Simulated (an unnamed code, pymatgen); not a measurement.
# An unknown phase: cell and symmetry from its lines

Radiation: Cu Kα (mean) X-rays, λ = 1.54184 Å. One phase. It contains Se, Ga, Zn and V. Its calculated density is 4.69 g/cm³.

The pattern is calculated, not measured: kinematic powder X-ray diffraction, neutral independent atoms without anomalous dispersion, Lorentz-polarisation factor of an unpolarised beam without monochromator (pymatgen; isotropic B of 0.97 Å² (Se), 0.99 Å² (Ga), 1.29 Å² (Zn) and 1.37 Å² (V)). In this Laue class inequivalent planes fall at the same angle; a line is named by one strong member, which may differ between radiations. Listed are lines of intensity 1 or more between 2° and 40°.

```
2θ (°)   d (Å)      I
15.742  5.6296    3.1
17.639  5.0281    4.1
22.373  3.9737    5.2
27.474  3.2464  100.0
28.601  3.1210    2.2
31.791  2.8148    1.8
31.848  2.8098    3.6
35.714  2.5141    5.0
36.637  2.4528    2.4
39.222  2.2969    3.1
```

**Task.** Index the lines, give the cell and say what the absences tell of the space group.

A cell with tetragonal axes accounts for every line: 1/d² = (h² + k²)/a² + l²/c². Least squares over the listed lines gives 1/a² = 0.031665 and 1/c² = 0.007888 Å⁻².

| 2θ (°) | 1/d² obs | hkl | 1/d² calc |
| --- | --- | --- | --- |
| 15.742 | 0.03155 | 002 | 0.03155 |
| 17.639 | 0.03955 | 101 | 0.03955 |
| 22.373 | 0.06333 | 110 | 0.06333 |
| 27.474 | 0.09488 | 112 | 0.09488 |
| 28.601 | 0.10266 | 103 | 0.10266 |
| 31.791 | 0.12622 | 004 | 0.12622 |
| 31.848 | 0.12666 | 200 | 0.12666 |
| 35.714 | 0.15821 | 202 | 0.15821 |
| 36.637 | 0.16621 | 211 | 0.16621 |
| 39.222 | 0.18954 | 114 | 0.18954 |

Cell: a = 5.6197 Å, c = 11.2591 Å; volume 355.6 Å³.

All indices obey h+k+l=2n, so the lattice is body-centred (I). The space group sets no further condition on zones or rows. Absences alone leave I4, I-4, I4/m, I422, I4mm, I-4m2, I-42m and I4/mmm; intensities must choose among them.

The cell's mass is ρV/1.6605 = 1004 u, which 2 × VZnGaSe4 (501.91 u each) matches.

The structure behind the pattern is VZnGaSe4 in I-4 (no. 82):

```
site  atom       x       y       z
  8g    Se  0.2412  0.2534  0.1314
  2a    Ga       0       0       0
  2b    Zn     1/2     1/2       0
  2d     V     1/2       0     1/4
```

A made-up structure: cell and coordinates come from a PBE relaxation of a made-up starting structure.

Wall times of the underlying runs (VZnGaSe4), all on 4 threads of Arm Neoverse V1, shared host:

| program | run | level | atoms | k-mesh | cutoff | wall time |
| --- | --- | --- | --- | --- | --- | --- |
| pymatgen | X-ray powder pattern | – | – | – | – | 1.6 s |
| unnamed code | cell relaxation | PBE, spin-polarised | 7 | 7×7×7 | 420 eV | 4 min |

[Logs are printed without paths, hosts, clocks, repeated set-up lines and the standing remarks that a program may print on its own settings, such as how far it seeks lower states.]

[A formula made up here can match a known compound.]
